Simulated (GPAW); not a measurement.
# Ballistic transport through BN in line between two Nb chains, from relaxation to T(E), part 2 of 2

Aim: the conductance of BN in line between two Nb chains after relaxation, and whether geometry, basis or functional moves it most.

GPAW 26.7.0; GPAW LCAO, PAW setups; relaxation of the junction within the symmetry of its start, lead ends held (the session's first sound run).

So far, transmission at the Fermi level (one spin): step 3 (double-zeta polarised basis, PBE, GPAW) 0.315; step 4 (basis szp(dzp), PBE, GPAW) 0.305; step 5 (basis sz(dzp), PBE, GPAW) 0.307; step 6 (LDA) 0.333; step 7 (the structure as built: geometry = "as built", PBE, GPAW) 1.55.

### 9. The levels side by side (continued)

The transmission, zone mean, sum over the listed spins by energy, zero at the Fermi level:

| energy (eV) | dzp | szp | sz | dzp-LDA | asbuilt |
| --- | --- | --- | --- | --- | --- |
| -2.000 | 0.826 | 0.844 | 0.794 | 0.815 | 0.682 |
| -1.800 | 0.702 | 0.712 | 0.656 | 0.692 | 0.842 |
| -1.600 | 0.628 | 0.611 | 0.562 | 0.643 | 0.971 |
| -1.500 | 0.724 | 0.573 | 0.526 | 0.899 | 1.02 |
| -1.475 | 0.760 | 0.566 | 0.518 | 0.617 | 1.03 |
| -1.400 | 0.542 | 0.555 | 0.504 | 0.506 | 1.05 |
| -1.200 | 0.370 | 0.457 | 0.457 | 0.366 | 1.08 |
| -1.000 | 0.308 | 0.345 | 0.339 | 0.303 | 1.11 |
| -0.800 | 0.291 | 0.310 | 0.304 | 0.284 | 1.18 |
| -0.600 | 0.304 | 0.310 | 0.305 | 0.298 | 1.30 |
| -0.400 | 0.326 | 0.320 | 0.317 | 0.327 | 1.42 |
| -0.200 | 0.332 | 0.321 | 0.320 | 0.344 | 1.51 |
| 0.000 | 0.315 | 0.305 | 0.307 | 0.333 | 1.55 |
| 0.200 | 0.290 | 0.284 | 0.289 | 0.306 | 1.56 |
| 0.400 | 0.274 | 0.273 | 0.278 | 0.285 | 1.56 |
| 0.600 | 0.277 | 0.278 | 0.282 | 0.284 | 1.57 |
| 0.800 | 0.301 | 0.300 | 0.303 | 0.309 | 1.58 |
| 1.000 | 0.345 | 0.340 | 0.341 | 0.358 | 1.59 |
| 1.200 | 0.401 | 0.397 | 0.396 | 0.420 | 1.59 |
| 1.400 | 0.482 | 0.476 | 0.469 | 0.498 | 1.56 |
| 1.600 | 0.692 | 0.612 | 0.576 | 0.710 | 1.24 |
| 1.700 | 0.0362 | 0.730 | 0.657 | 1.33 | 0.0594 |
| 1.800 | 0.0378 | 0.843 | 0.770 | 0.0347 | 0.0593 |
| 1.900 | 0.0397 | 0.891 | 0.897 | 0.0365 | 0.0591 |
| 1.950 | 0.0408 | 0.0338 | 0.923 | 0.0376 | 0.0590 |
| 2.000 | 0.0421 | 0.0343 | 0.883 | 0.0388 | 0.0589 |

### 10. Mixing 0.15, functional revPBE

Mixing changes the road to self-consistency, not its end. The mixing history changes the road to self-consistency, not its end. The functional moves levels against the Fermi level. The Hamiltonian is taken from the last density. The density threshold is one of the tests that end the cycle; the energy must settle too, so a loose value may not be the test that decides.

This step: GPAW LCAO, PAW setups; Landauer transmission from Green's functions with principal layers (ASE), zero bias (GPAW 26.7.0).

File run.py:

```python
import json
import numpy as np
from ase import Atoms
from ase.transport.calculators import TransportCalculator
from gpaw import GPAW, FermiDirac
from gpaw.lcao.tools import get_lcao_hamiltonian
from scipy.linalg import eigh

# The junction with lead layers at both ends, along the third cell vector
device = Atoms(
    ['Nb', 'Nb', 'Nb', 'Nb', 'Nb', 'Nb', 'Nb', 'Nb', 'B', 'N', 'Nb', 'Nb', 'Nb', 'Nb', 'Nb', 'Nb', 'Nb', 'Nb'],
    positions=[
        [4.50000, 4.50000, 1.17500],
        [4.50000, 4.50000, 3.52500],
        [4.50000, 4.50000, 5.87500],
        [4.50000, 4.50000, 8.22500],
        [4.50000, 4.50000, 10.57500],
        [4.50000, 4.50000, 12.92500],
        [4.50000, 4.50000, 15.27500],
        [4.50000, 4.50000, 17.37096],
        [4.50000, 4.50000, 19.52656],
        [4.50000, 4.50000, 20.81976],
        [4.50000, 4.50000, 22.75464],
        [4.50000, 4.50000, 24.87080],
        [4.50000, 4.50000, 27.22080],
        [4.50000, 4.50000, 29.57080],
        [4.50000, 4.50000, 31.92080],
        [4.50000, 4.50000, 34.27080],
        [4.50000, 4.50000, 36.62080],
        [4.50000, 4.50000, 38.97080]],
    cell=[[9.0, 0.0, 0.0], [0.0, 9.0, 0.0], [0.0, 0.0, 40.1458]],
    pbc=True)

# One principal layer of the lead: the first 5 atoms of the device
lead = Atoms(
    ['Nb', 'Nb', 'Nb', 'Nb', 'Nb'],
    positions=[
        [4.50000, 4.50000, 1.17500],
        [4.50000, 4.50000, 3.52500],
        [4.50000, 4.50000, 5.87500],
        [4.50000, 4.50000, 8.22500],
        [4.50000, 4.50000, 10.57500]],
    cell=[[9.0, 0.0, 0.0], [0.0, 9.0, 0.0], [0.0, 0.0, 11.75]],
    pbc=True)

settings = dict(mode='lcao', basis='dzp', xc='revPBE', h=0.18,
                occupations=FermiDirac(0.1), maxiter=250,
                mixer=dict(beta=0.15, nmaxold=12, weight=100.0),
                convergence=dict(density=0.01))
energies = np.arange(-2, 2 + 1e-9, 0.025)
eta = 0.0001
n1, n2 = 1, 1
# k and -k transmit alike, so half of the mesh across the current serves
mesh = [(i, j) for i in range(n1) for j in range(n2) if (i, j) <= (-i % n1, -j % n2)]
weights = np.array([1 if (i, j) == (-i % n1, -j % n2) else 2 for i, j in mesh]) / (n1 * n2)

# [... helper functions left out ...]
fermi_lead = ground_state(lead, (1, 1, 10), 'lead.txt')
fermi_device = ground_state(device, (1, 1, 2), 'device.txt')
# [... loop over the mesh left out, but for ...]
        # Shift the lead onto the potential of the device's first layer
        shift = ((H[:, 0, 0] - H0[:, 0, 0]) / S0[0, 0]).real.mean()
# [...]
kT = 8.617333e-5 * 300
bias = [0.1, 0.2, 0.5, 1.0, 1.5, 2.0]
# [... integrals and printing left out ...]
```

Run with:

```
OMP_NUM_THREADS=1 OPENBLAS_NUM_THREADS=1 python run.py
```

The job ended after 6.3 min (1 thread of Arm Neoverse V1, shared host; peak memory 2.6 GiB).

The run finished with changed settings (beta = 0.15, nmaxold = 12, xc = "revPBE" and conv = 0.01); it serves as a test.

Side by side:

| quantity | this run | sound run | difference |
| --- | --- | --- | --- |
| conductance (G₀) | 0.31122 | 0.31485 | -0.00363 |
| thermopower (μV/K) | 2.1546 | 2.8016 | -0.647 |
| largest coupling past the next principal layer (eV) | 3.476e-7 | 3.090e-7 | 3.9e-8 |
| largest misfit of the first principal layer (eV) | 0.089467 | 0.096102 | -0.00663 |
| shift that aligns the lead (eV) | -0.013642 | -0.017215 | 0.00357 |
| transmission at the Fermi level (one spin) | 0.31138 | 0.31509 | -0.00371 |

One result that differs is the thermopower, 2.15 μV/K against 2.80 μV/K.

### 11. Outcome

| Quantity | Value |
| --- | --- |
| conductance | 0.315 G₀ |
| transmission at the Fermi level, mean of the spins | 0.315 |
| thermopower | 2.80 μV/K |

**Reading.** In the dzp basis the junction conducts 0.315 G₀ at 300 K, with T = 0.315 a spin at the Fermi level; the sz basis reaches that conductance within 10 %. Relaxation moved atoms by up to 0.25 Å and took the conductance from 1.55 to 0.315 G₀, as a ratio a larger change than the step from dzp to the minimal basis. At the Fermi level the three most open eigenchannels pass 0.14, 0.14 and 0.039. Measured against the first run (dzp), the nearest curve is that of dzp-LDA (r.m.s. 0.11) and the farthest that of asbuilt (0.96). Over the compared runs wall time goes from 251 s (sz) to 564 s (asbuilt), on a shared host. The leads kept an estimated spacing and the cell its length, so the junction may be under some tension or compression. The geometry comes from the orbital basis, which tends to overbind, and kept the symmetry of the start, so a structure of lower symmetry may lie lower. The run had no spin polarisation, so a magnetic state, which chains and small molecules with open shells often have, wasn't tested. An evenly spaced straight chain is an idealisation: free chains tend to dimerise, zigzag or, where a band edge lies near the Fermi level, turn magnetic. The currents use the zero-bias T(E) throughout, which holds only while the bias is small against the distance to the nearest feature.

[Logs are printed without paths, hosts, clocks, repeated set-up lines and the standing remarks that a program may print on its own settings, such as how far it seeks lower states.]

[Hosts, paths, dates, database ids (printed as entryN), source tags and the programs' standing remarks are cut or masked in the printed files.]
